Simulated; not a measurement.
# CdSe (F-43m): Se_i (6-fold void), q = +1

Wanted: the geometry of Se_i (6-fold void) at charge +1 in CdSe (F-43m), and the states that it brings. We take a cell of 54 host atoms with 1 Se put in.

Calculated with an electronic-structure code; plane-wave PAW DFT, r2SCAN; relaxation and single points of a defect supercell at fixed charge in a uniform background.

## Step 1: The structure

The cell holds 55 atoms: 27 Cd and 28 Se. Its edges and angles: a = 13.012 Å, b = 13.012 Å, c = 13.012 Å, α = 60.0°, β = 60.0°, γ = 60.0°. It derives from CdSe (space group F-43m). Nearest the centre at fractional (0.708, 0.208, 0.875): Se55 at 0.00 Å, Cd37 at 2.54 Å, Se42 at 2.54 Å, Cd47 at 2.54 Å, Se38 at 2.54 Å, Cd43 at 2.54 Å, Se48 at 2.54 Å, Se20 at 3.98 Å. The cell carries charge +1.

As a file:

```xyz
55
Lattice="0.0000 9.2011 9.2011 9.2011 0.0000 9.2011 9.2011 9.2011 0.0000" Properties=species:S:1:pos:R:3 pbc="T T T"
Cd    0.0000    0.0000    0.0000
Se    1.5335    1.5335    1.5335
Cd    3.0670    3.0670    0.0000
Se    4.6006    4.6006    1.5335
Cd    6.1341    6.1341    0.0000
Se    7.6676    7.6676    1.5335
Cd    3.0670    0.0000    3.0670
Se    4.6006    1.5335    4.6006
Cd    6.1341    3.0670    3.0670
Se    7.6676    4.6006    4.6006
Cd    9.2011    6.1341    3.0670
Se   10.7347    7.6676    4.6006
Cd    6.1341    0.0000    6.1341
Se    7.6676    1.5335    7.6676
Cd    9.2011    3.0670    6.1341
Se   10.7347    4.6006    7.6676
Cd   12.2682    6.1341    6.1341
Se   13.8017    7.6676    7.6676
Cd    0.0000    3.0670    3.0670
Se    1.5335    4.6006    4.6006
Cd    3.0670    6.1341    3.0670
Se    4.6006    7.6676    4.6006
Cd    6.1341    9.2011    3.0670
Se    7.6676   10.7347    4.6006
Cd    3.0670    3.0670    6.1341
Se    4.6006    4.6006    7.6676
Cd    6.1341    6.1341    6.1341
Se    7.6676    7.6676    7.6676
Cd    9.2011    9.2011    6.1341
Se   10.7347   10.7347    7.6676
Cd    6.1341    3.0670    9.2011
Se    7.6676    4.6006   10.7347
Cd    9.2011    6.1341    9.2011
Se   10.7347    7.6676   10.7347
Cd   12.2682    9.2011    9.2011
Se   13.8017   10.7347   10.7347
Cd    0.0000    6.1341    6.1341
Se    1.5335    7.6676    7.6676
Cd    3.0670    9.2011    6.1341
Se    4.6006   10.7347    7.6676
Cd    6.1341   12.2682    6.1341
Se    7.6676   13.8017    7.6676
Cd    3.0670    6.1341    9.2011
Se    4.6006    7.6676   10.7347
Cd    6.1341    9.2011    9.2011
Se    7.6676   10.7347   10.7347
Cd    9.2011   12.2682    9.2011
Se   10.7347   13.8017   10.7347
Cd    6.1341    6.1341   12.2682
Se    7.6676    7.6676   13.8017
Cd    9.2011    9.2011   12.2682
Se   10.7347   10.7347   13.8017
Cd   12.2682   12.2682   12.2682
Se   13.8017   13.8017   13.8017
Se    9.9679   14.5685    8.4344
```

Known beforehand: the electronic dielectric constant, 8.42, and the static one, 12.20, computed on the host (DFPT, PBEsol, on the r2SCAN cell), and a cell off the functional's own equilibrium shifts the ionic part.

The cell's shortest repeat is 13.0 Å.

The total moment is held at 1 μB.

## Step 2: Relaxation, r2SCAN

Each atom starts 0.05 Å or so off its site in a random direction: a symmetric start keeps its symmetry, and would miss off-centre moves and Jahn–Teller distortions. Forces are taken at one point at (¼, ¼, ¼). The cell holds 1 electron fewer than the neutral one, with a uniform background that keeps it neutral on the whole. The electron count is odd, so at least one spin is unpaired; this run locks the moment at 1 μB.

Input file qp1_M1.relax/input.yaml:

```yaml
crystal:
  lattice:
    - [0.0, 3.0670449, 3.0670449]
    - [3.0670449, 0.0, 3.0670449]
    - [3.0670449, 3.0670449, 0.0]
  atoms:
    - { symbol: Cd, position: [0.0, 0.0, 0.0] }
    - { symbol: Se, position: [0.25, 0.25, 0.25] }
  supercell: [3, 3, 3]
  defects:
    - { interstitial: { symbol: Se, position: [0.708333, 0.208333, 0.875] } }
total_charge: 1
basis:
  ecutwfc: 500
  xc_grid: 2
hamiltonian:
  xc: r2scan
kpoints:
  mp_grid: { grid: [1, 1, 1], shift: [0.25, 0.25, 0.25] }
magnetization:
  spin_polarized: true
  initial_magnetization: 1
  spin_locking: { lock_magnetization: hard }
scf:
  occupations: { method: fixed }
  max_iter: 100
output:
  forces: true
  charged_corrections: { epsilon: 8.42, static_epsilon: 12.2 }
relax:
  f_tol: 0.02
  max_steps: 80
  random_displacement: { amplitude: 0.05, seed: 474 }
checkpoint:
  write: "../qp1_M1.relax.run"
  compress: false
  write_wavefunctions: true
  write_every: 100000
```

Started as:

```sh
$ dft run input.yaml --threads 10 --pin off --max-ram 37683MiB --backend cuda --events-out ev --progress --plain --runs-dir out
```

Numbers of over 12 decimals in the logs are rounded to 6 here.

What it wrote:

```text
[... repeated set-up lines and file paths are left out, and long positions are rounded to six places ...]
Warning: This run holds its total moment fixed (magnetization.spin_locking.lock_magnetization: hard) and mixes its density by anderson or broyden (scf.mixing.algorithm, typed or taken by auto). [...]
Engine: dft, x86_64-unknown-linux-gnu
Pseudopotentials: kind: paw
Pseudopotential: Cd, paw, valence charge 20, recommended cutoff 500 eV (meta_gga), Cd.paw
Pseudopotential: Se, paw, valence charge 16, recommended cutoff 500 eV (meta_gga), Se.paw
Functional definition: r2SCAN
  parameter k0 = 0.174
  parameter k1 = 0.065
  parameter a1 = 4.9479
  exchange = r2scan_x(k0 = k0, k1 = k1, a1 = a1)
  correlation = r2scan_c
device memory: the entry about to start is reckoned to put 12.8 GiB on a device that reports 78.6 GiB free
GPU FFT provider: cuFFT
GPU libraries: cuBLAS 13.8.2, cuFFT 12.4.0, cuSOLVER 12.3.4
Crystal: 55 atoms, lattice volume = 1557.952 Å³
Basis set: ecut = 500 eV, 39597 PW (Γ), exchange–correlation on 192×192×192 points (8 copies of the dense FFT grid, shifted against one another)
Bands: 593, of which v1, the nominal top of the filled ones, is band 494 counted from 1 (493 counted from 0)
Symmetry: 1 space group operations
k-points: 1
Non-local potential: Cd, projectors of the file, l = 0: 3, l = 1: 2, l = 2: 2, l = 3: 1
Non-local potential: Se, projectors of the file, l = 0: 2, l = 1: 2, l = 2: 3, l = 3: 1
PAW form: soft (Blöchl's): semilocal exchange-correlation on the pseudo side does not see the compensation charge
PAW frozen core: Cd, regenerated for the run's functional (the file was generated under x = pbe(κ = 0.804, μ = 0.219515), c = pbe(β = 0.066725))
PAW frozen core: Se, regenerated for the run's functional (the file was generated under x = pbe(κ = 0.804, μ = 0.219515), c = pbe(β = 0.066725))
PAW one-centre angular grid: Cd, 590 points (default); XC on 160 Gauss nodes
PAW one-centre angular grid: Se, 590 points (default); XC on 160 Gauss nodes
Initial density: superposition of atomic densities (chi_scale 0.1, normalization cell, long waves kept (reshape's long-wave potential 0.21 eV rms))
Starting moments: Σ|m| = 1 μB on 55 of 55 sites
Initial wavefunctions: pseudopotential atomic-orbital guess
GPU buffer pool allocated for 884736 grid points (all kernels)
GPU transforms: local potential and band sums: pruned to the plane-wave sphere, on 96×96×96
Functional: x = r2scan, c = r2scan; τ floored in thin density (d = 2e-4 eV/Å³)
SCF iter   1: F=—  HF=-376686.200123 eV  |F-HF|=—  |Δ(HF+E_count)|=         —  Δρ=2.83e-2 (↑2.78e-2 ↓2.83e-2)  dr2=5.97e1  dr2_τ=4.92e-2  dr2_m=2.05e-2  M=1.000 μB ∫|m|=1.025 μB  β_m=1.20  ethr=3.10e-3  ⟨swp⟩=5.0  Hψ=3252  notcnv=0  defer=192
preconditioner: auto → Resta (q_TF=auto, 2.528 Å⁻¹)  ε∞=3.4  [insulator: Δε(μ)=0.549 eV  Ē_g=13.373 eV  n_scr=410 (ndim 8)  ℏωp=20.8 eV  f_vac=0.173  ε∞_Penn≈3.4]
spin=Collinear: Resta preconditioning applied to the charge; magnetization (m = ρ↑ − ρ↓) channel mixes plain (no charge-response kernel on spin).
SCF iter   2: F=—  HF=-376674.312248 eV  |F-HF|=—  |Δ(HF+E_count)|=    1.19e1  Δρ=1.61e-2 (↑1.60e-2 ↓1.61e-2)  dr2=1.67e1  dr2_τ=1.78e-1  dr2_m=1.56e-2  M=1.000 μB ∫|m|=1.063 μB  β_m=1.20  ethr=3.10e-3  ⟨swp⟩=2.0  Hψ=1752  notcnv=0  defer=194  κ⁻¹=1.0e0(r=1)
SCF iter   3: F=—  HF=-376670.616298 eV  |F-HF|=—  |Δ(HF+E_count)|=    3.70e0  Δρ=6.89e-3 (↑6.89e-3 ↓6.65e-3)  dr2=1.84e0  dr2_τ=1.54e-2  dr2_m=3.96e-3  M=1.000 μB ∫|m|=1.247 μB  β_m=1.20  ethr=1.70e-3  ⟨swp⟩=3.0  Hψ=1817  notcnv=0  defer=194  κ⁻¹=2.7e-2(r=2)
SCF iter   4: F=—  HF=-376670.528383 eV  |F-HF|=—  |Δ(HF+E_count)|=   8.79e-2  Δρ=4.00e-3 (↑3.78e-3 ↓4.00e-3)  dr2=6.05e-1  dr2_τ=3.88e-3  dr2_m=2.00e-3  M=1.000 μB ∫|m|=1.199 μB  β_m=1.20  ethr=1.87e-4  ⟨swp⟩=2.0  Hψ=1931  notcnv=0  defer=195  κ⁻¹=6.4e-3(r=3)
SCF iter   5: F=—  HF=-376670.546276 eV  |F-HF|=—  |Δ(HF+E_count)|=   1.79e-2  Δρ=8.77e-4 (↑8.77e-4 ↓8.07e-4)  dr2=5.64e-2  dr2_τ=2.20e-4  dr2_m=1.65e-3  M=1.000 μB ∫|m|=1.177 μB  β_m=1.20  ethr=6.13e-5  ⟨swp⟩=2.5  Hψ=1771  notcnv=0  defer=195  κ⁻¹=1.1e-3(r=4)
SCF iter   6: F=—  HF=-376670.544518 eV  |F-HF|=—  |Δ(HF+E_count)|=   1.76e-3  Δρ=4.92e-4 (↑4.92e-4 ↓4.71e-4)  dr2=1.70e-2  dr2_τ=8.90e-5  dr2_m=2.49e-4  M=1.000 μB ∫|m|=1.177 μB  β_m=1.20  ethr=5.72e-6  ⟨swp⟩=2.0  Hψ=1932  notcnv=0  defer=195  κ⁻¹=3.9e-4(r=5)
SCF iter   7: F=—  HF=-376670.554959 eV  |F-HF|=—  |Δ(HF+E_count)|=   1.04e-2  Δρ=3.22e-4 (↑3.13e-4 ↓3.22e-4)  dr2=5.17e-3  dr2_τ=3.50e-5  dr2_m=2.59e-5  M=1.000 μB ∫|m|=1.177 μB  β_m=1.20  ethr=1.72e-6  ⟨swp⟩=2.0  Hψ=1770  notcnv=0  defer=195  κ⁻¹=5.9e-5(r=6)
SCF iter   8: F=—  HF=-376670.560631 eV  |F-HF|=—  |Δ(HF+E_count)|=   5.67e-3  Δρ=1.46e-4 (↑1.44e-4 ↓1.46e-4)  dr2=1.00e-3  dr2_τ=6.80e-6  dr2_m=1.03e-5  M=1.000 μB ∫|m|=1.176 μB  β_m=1.20  ethr=5.24e-7  ⟨swp⟩=2.0  Hψ=1864  notcnv=0  defer=195  κ⁻¹=1.5e-5(r=7)
SCF iter   9: F=—  HF=-376670.561084 eV  |F-HF|=—  |Δ(HF+E_count)|=   4.53e-4  Δρ=6.22e-5 (↑6.22e-5 ↓6.05e-5)  dr2=2.19e-4  dr2_τ=1.57e-6  dr2_m=2.52e-6  M=1.000 μB ∫|m|=1.176 μB  β_m=1.20  ethr=1.02e-7  ⟨swp⟩=2.0  Hψ=1766  notcnv=0  defer=195  κ⁻¹=2.9e-6(r=8)
SCF iter  10: F=—  HF=-376670.561166 eV  |F-HF|=—  |Δ(HF+E_count)|=   8.22e-5  Δρ=3.25e-5 (↑3.25e-5 ↓3.22e-5)  dr2=6.19e-5  dr2_τ=5.42e-7  dr2_m=8.58e-7  M=1.000 μB ∫|m|=1.176 μB  β_m=1.20  ethr=2.22e-8  ⟨swp⟩=2.0  Hψ=1765  notcnv=0  defer=195  κ⁻¹=2.0e-6(r=8)
SCF iter  11: F=—  HF=-376670.561200 eV  |F-HF|=—  |Δ(HF+E_count)|=   3.35e-5  Δρ=1.64e-5 (↑1.36e-5 ↓1.64e-5)  dr2=1.10e-5  dr2_τ=7.08e-8  dr2_m=2.77e-7  M=1.000 μB ∫|m|=1.176 μB  β_m=1.20  ethr=6.27e-9  ⟨swp⟩=2.0  Hψ=1920  notcnv=0  defer=195  κ⁻¹=9.5e-6(r=8)
SCF iter  12: F=—  HF=-376670.561200 eV  |F-HF|=—  |Δ(HF+E_count)|=   2.39e-7  Δρ=9.45e-6 (↑9.31e-6 ↓9.45e-6)  dr2=3.00e-6  dr2_τ=2.93e-8  dr2_m=1.32e-7  M=1.000 μB ∫|m|=1.176 μB  β_m=1.20  ethr=1.01e-9  ⟨swp⟩=3.0  Hψ=2950  notcnv=0  κ⁻¹=5.3e-6(r=8)
SCF iter  13: F=-376670.561197 eV  HF=-376670.561199 eV  |F-HF|=2.04e-6  |Δ(HF+E_count)|=   6.09e-7  Δρ=5.36e-6 (↑5.21e-6 ↓5.36e-6)  dr2=9.13e-7  dr2_τ=9.87e-9  dr2_m=4.41e-8  M=1.000 μB ∫|m|=1.176 μB  ethr=3.04e-10  ⟨swp⟩=3.0  Hψ=2666  notcnv=0
SCF 1 converged in 13 iterations: F = -376670.561197 eV  dr2 = 9.13e-7
  greatest PAW one-centre occupation: 1.002 electrons in one spin orbital (limit 2), on the Cd atom at site 42 (counted from 0), in its partial waves of l = 1
[...]
SCF iter   4: F=—  HF=-376673.547185 eV  |F-HF|=—  |Δ(HF+E_count)|=   8.91e-4  Δρ=3.02e-5 (↑2.99e-5 ↓3.02e-5)  dr2=3.04e-5  dr2_τ=6.05e-7  dr2_m=3.08e-8  M=1.000 μB ∫|m|=1.199 μB  β_m=1.20  ethr=1.84e-8  ⟨swp⟩=2.0  Hψ=1983  notcnv=0  defer=185  κ⁻¹=6.6e-4(r=3)
SCF iter   5: F=—  HF=-376673.569354 eV  |F-HF|=—  |Δ(HF+E_count)|=   2.22e-2  Δρ=1.15e-5 (↑1.12e-5 ↓1.15e-5)  dr2=6.76e-6  dr2_τ=8.05e-8  dr2_m=8.79e-8  M=1.000 μB ∫|m|=1.199 μB  β_m=1.20  ethr=3.08e-9  ⟨swp⟩=2.5  Hψ=1989  notcnv=0  defer=185  κ⁻¹=1.3e-4(r=4)
SCF iter   6: F=—  HF=-376673.569357 eV  |F-HF|=—  |Δ(HF+E_count)|=   2.70e-6  Δρ=7.00e-6 (↑7.00e-6 ↓6.81e-6)  dr2=3.20e-6  dr2_τ=2.60e-8  dr2_m=1.14e-8  M=1.000 μB ∫|m|=1.199 μB  β_m=1.20  ethr=6.85e-10  ⟨swp⟩=2.0  Hψ=1770  notcnv=0  defer=185  κ⁻¹=8.5e-5(r=5)
SCF iter   7: F=—  HF=-376673.569358 eV  |F-HF|=—  |Δ(HF+E_count)|=   1.40e-6  Δρ=2.96e-6 (↑2.52e-6 ↓2.96e-6)  dr2=4.35e-7  dr2_τ=3.22e-9  dr2_m=2.02e-8  M=1.000 μB ∫|m|=1.199 μB  β_m=1.20  ethr=3.24e-10  ⟨swp⟩=2.0  Hψ=1820  notcnv=0  defer=185  κ⁻¹=1.5e-5(r=6)
SCF iter   8: F=—  HF=-376673.569358 eV  |F-HF|=—  |Δ(HF+E_count)|=   1.13e-7  Δρ=1.75e-6 (↑1.75e-6 ↓1.61e-6)  dr2=1.32e-7  dr2_τ=7.02e-10  dr2_m=9.44e-10  M=1.000 μB ∫|m|=1.199 μB  β_m=1.20  ethr=4.40e-11  ⟨swp⟩=2.0  Hψ=1772  notcnv=0  defer=185  κ⁻¹=6.2e-6(r=7)
SCF iter   9: F=—  HF=-376673.569358 eV  |F-HF|=—  |Δ(HF+E_count)|=   4.95e-8  Δρ=9.16e-7 (↑9.09e-7 ↓9.16e-7)  dr2=3.05e-8  dr2_τ=3.87e-10  dr2_m=1.04e-9  M=1.000 μB ∫|m|=1.199 μB  β_m=1.20  ethr=1.01e-11  ⟨swp⟩=3.0  Hψ=3097  notcnv=0  κ⁻¹=1.1e-6(r=8)
SCF iter  10: F=-376673.569358 eV  HF=-376673.569358 eV  |F-HF|=6.46e-9  |Δ(HF+E_count)|=   2.55e-8  Δρ=5.13e-7 (↑4.58e-7 ↓5.13e-7)  dr2=1.13e-8  dr2_τ=9.54e-11  dr2_m=1.32e-10  M=1.000 μB ∫|m|=1.199 μB  ethr=3.09e-12  ⟨swp⟩=3.0  Hψ=2944  notcnv=0
SCF 15 converged in 10 iterations: F = -376673.569358 eV  dr2 = 1.13e-8
relax step  15: F+E_penalty+E_count = -376673.56935837 eV  Δ(F+E_penalty+E_count) = -4.229e-4 eV  max|allowed force component| = 1.088e-2 eV/Å  Δτ_max = 0.0095 Å  (10 SCF iters, accepted)
NSCF: frozen V_eff on 1 k-points
the band table was solved once a step of the walk had ended and its energy, with any forces and stress, was formed, with the checks that follow a solve (4927 applications of the Hamiltonian). They found nothing against the state; [...]
iter 1 solved again at ethr=1.15e-12 eV; its pass at ethr=3.10e-3 eV (dr2=1.14e-8 eV) is discarded
SCF iter   1: F=—  HF=-376673.569358 eV  |F-HF|=—  |Δ(HF+E_count)|=         —  Δρ=5.13e-7 (↑4.58e-7 ↓5.13e-7)  dr2=1.13e-8  dr2_τ=9.54e-11  dr2_m=1.32e-10  M=1.000 μB ∫|m|=1.199 μB  β_m=1.20  ethr=1.15e-12  ⟨swp⟩=2.0  Hψ=4277  notcnv=0
SCF iter   2: F=-376673.569358 eV  HF=-376673.569358 eV  |F-HF|=4.48e-9  |Δ(HF+E_count)|=   3.73e-9  Δρ=3.76e-7 (↑3.57e-7 ↓3.76e-7)  dr2=7.09e-9  dr2_τ=5.14e-11  dr2_m=1.40e-11  M=1.000 μB ∫|m|=1.199 μB  ethr=1.15e-12  ⟨swp⟩=2.0  Hψ=2181  notcnv=0
SCF 16 converged in 2 iterations: F = -376673.569358 eV  dr2 = 7.09e-9
NSCF: frozen V_eff on 1 k-points
the band table was solved once a step of the walk had ended and its energy, with any forces and stress, was formed, with the checks that follow a solve (3898 applications of the Hamiltonian). They found nothing against the state; [...]
SCF converged after 2 iterations
Stability not checked: this state was not tested for a lower state beside it, because the mixer in use, unlike msr1, does not test its closes by its own steps (another_mixer; see scf.mixing.algorithm and scf.lower_state_search)
Magnetization: 1.0000 μB (494.0000 up, 493.0000 down)
Absolute magnetization: 1.1677 μB (∫|ρ↑−ρ↓|, with the PAW one-centre terms)
Spin contamination: 0.0048 ħ² per cell (⟨S²⟩ above its minimum at these occupations)
Per-site moments (μB) at R_I (Å): [(7.441413937919885e-5, 1.084495), (0.000111805, 1.084495), (-2.0366014562655668e-5, 1.088919), [... 52 left out ...]
Free energy (F): -376673.569358 eV
Harris-Foulkes:  -376673.569358 eV  (|F-HF|=4.48e-9)
Internal energy: -376673.569358 eV  (E = F + TS)
E sigma→0 (E₀):  -376673.569358 eV
Fermi energy:    6.978494 (↑ 6.971633, ↓ 6.978494) eV
--- Per-component energies (eV) ---
  E_band       = -25562.948192
  E_kinetic    = 16972.210173
  E_local      = -175515.778985  (includes V_loc(G=0)·N_el)
  E_nonlocal   = -15732.664577
  E_hartree    = 83530.760932
  E_xc         = -7290.772289
  E_vxc        = -9590.595902  (∫ρ·V_xc dr)
  E_paw        = -164772.811058  (= ΣΔE_a)
  E_vpaw       = -9370.136359  (= ΣTr[D̂ρ^β])
  E_aug_tail   = -0.005697  (compensation charges beyond the density's cutoff)
  E_vtau       = 612.501395  (kinetic-family band-sum trace: ∫τ·v_τ [+ j·A + Jᵃ·Aᵃ] dr)
  E_ewald      = -113799.845481
  E_core_change = -64.662376  (= ΣΔE_core)
  E_smearing   = -0.000000  (= −TS)
  E_closure    = -0.000000  (closes the sum)
  E_deformation_potential = 12.947394  (in the stress; not in F)
  Σ components = -376673.569358   (vs F -376673.569358, Δ=0.00e0)
--- Forces (eV/Å), atoms counted from 1 ---
  atom   1  Cd    -0.00200081     0.00488205    -0.00461307
  atom   2  Se    -0.00189469    -0.00219752    -0.00022736
  [... 17 atoms left out ...]
  atom  20  Se    -0.00357358     0.00224742     0.00244353
  [... 4 atoms left out ...]
  atom  25  Cd    -0.00055477    -0.00280496     0.00280716
  [... 4 atoms left out ...]
  atom  30  Se     0.00346750    -0.00029878    -0.00163827
  [... 6 atoms left out ...]
  atom  37  Cd     0.00193548    -0.00046059    -0.00205935
  atom  38  Se     0.01089794     0.00248427    -0.00396357
  [... 3 atoms left out ...]
  atom  42  Se     0.00108820    -0.00518676     0.00367471
  atom  43  Cd     0.00032390     0.00452819     0.00446605
  [... 3 atoms left out ...]
  atom  47  Cd    -0.01046222     0.00665238    -0.00273395
  atom  48  Se    -0.00667189     0.00354329     0.00735447
  [... 6 atoms left out ...]
  atom  55  Se     0.00109385    -0.00495797     0.00740294
  max |Σ_I F_I| component: 1.09e-3 eV/Å
--- Charged-cell corrections in eV (Makov–Payne, q = +1.000 e, ε = 12.200) ---
  F (periodic)     = -376673.569358  (uncorrected; the corrections below are reported, never added to it)
  E_corr1          = +0.147034  (monopole, q²α_M/2εL)
  F Makov-Payne    = -376673.422325  (F + E_corr1; no measured alignment; for a localised charge, not one spread in a band: unchecked)
  no potential alignment in this run, which stands beside a crystal: run the host's input off dft write-host-input, and read the two finished runs by dft place-levels (neither reads a slab, a wire or a sheet, whose cell leaves a vacuum)
--- Band table (eV) ---
  k-point 0 ↑: bands = ["-97.6636", "-97.5359", "-97.4883", "-97.4870", [... 585 left out ...] "15.6165", "15.6683", "15.7177", "15.8764"]
  k-point 0 ↓: bands = ["-97.6460", "-97.5276", "-97.4809", "-97.4805", [... 585 left out ...] "15.6260", "15.6859", "15.7473", "15.8818"]
--- Relaxed structure (15 steps of the walk, 14 accepted, 0 SCFs on fresh bases) ---
  F+E_penalty+E_count = -376673.56935837 eV   max|allowed force component| = 1.088e-2 eV/Å
  atoms:
    - { symbol: Cd, position: [0.001100, -0.001179, 0.000715] }
    - { symbol: Se, position: [0.082329, 0.079698, 0.086043] }
    [... 17 atoms left out ...]
    - { symbol: Se, position: [0.416453, 0.079899, 0.086174] }
    [... 4 atoms left out ...]
    - { symbol: Cd, position: [0.331205, 0.327897, 0.004061] }
    [... 4 atoms left out ...]
    - { symbol: Se, position: [0.412732, 0.415620, 0.753535] }
    [... 6 atoms left out ...]
    - { symbol: Cd, position: [0.665366, -0.003668, 0.003989] }
    - { symbol: Se, position: [0.750475, 0.074611, 0.090359] }
    [... 3 atoms left out ...]
    - { symbol: Se, position: [0.750433, 0.074435, 0.752163] }
    - { symbol: Cd, position: [0.640081, 0.327127, 0.047005] }
    [... 3 atoms left out ...]
    - { symbol: Cd, position: [0.656577, 0.321865, 0.658706] }
    - { symbol: Se, position: [0.773121, 0.472825, 0.644765] }
    [... 6 atoms left out ...]
    - { symbol: Se, position: [0.766077, 0.292528, 0.826654] }
```

Run time: 40 s. Hardware: 1 × NVIDIA H100 80GB HBM3 with 10 threads of AMD EPYC 7R13 (Zen 3), shared host; peak memory 4.6 GiB.

Step by step:

```tsv
step	energy less that of the first step (eV)	largest force component (eV/Å)
1	0.0000	2.8034
2	-1.9034	0.8273
3	-2.3403	0.6182
4	-2.5814	0.5551
5	-2.7674	0.2572
6	-2.8618	0.1002
7	-2.8725	0.4172
8	-2.9027	0.1115
9	-2.9485	0.1502
10	-2.9821	0.1867
11	-2.9988	0.0850
12	-3.0039	0.0802
13	-2.9371	0.3013
14	-3.0077	0.0392
15	-3.0082	0.0109
```

Relaxation step 13 was tried and not accepted.

The atoms that moved most (Å, from the sites as typed, ahead of the random displacement, the mean shift of all atoms taken out):

```tsv
atom	dx	dy	dz	length
Se55	0.329	0.087	1.304	1.348
Se48	-0.452	-0.755	0.727	1.141
Cd43	0.375	0.189	-0.304	0.518
Cd53	0.322	-0.182	0.112	0.386
Cd47	-0.179	-0.165	-0.200	0.315
Cd11	-0.222	0.125	0.152	0.297
Se26	0.094	-0.074	-0.108	0.161
Se36	0.070	-0.033	-0.109	0.133
```

The largest force component ends at 0.0109 eV/Å, within the tolerance of 0.02 eV/Å. The energy fell by 3.01 eV, counted from the randomly displaced start.

Neighbours of Se55 at the end:

```tsv
atom	distance (Å)
Se48	2.358
Cd43	2.639
Cd47	2.947
Cd11	3.095
Se38	3.163
Se42	3.544
Se6	3.637
Cd37	3.877
```

(Part 1 of 2 ends here.)

[Logs are printed without paths, hosts, clocks, repeated set-up lines and the standing remarks that a program may print on its own settings, such as how far it seeks lower states.]

[Hosts, paths, dates, database ids (printed as entryN), source tags and the programs' standing remarks are cut or masked in the printed files.]

[A defect's name tells the site on which it was built; relaxed atoms can leave that site.]

[For some hosts the program warned that the k-mesh of the response run may be too coarse for force constants and the static dielectric constant; such warnings are not shown here.]
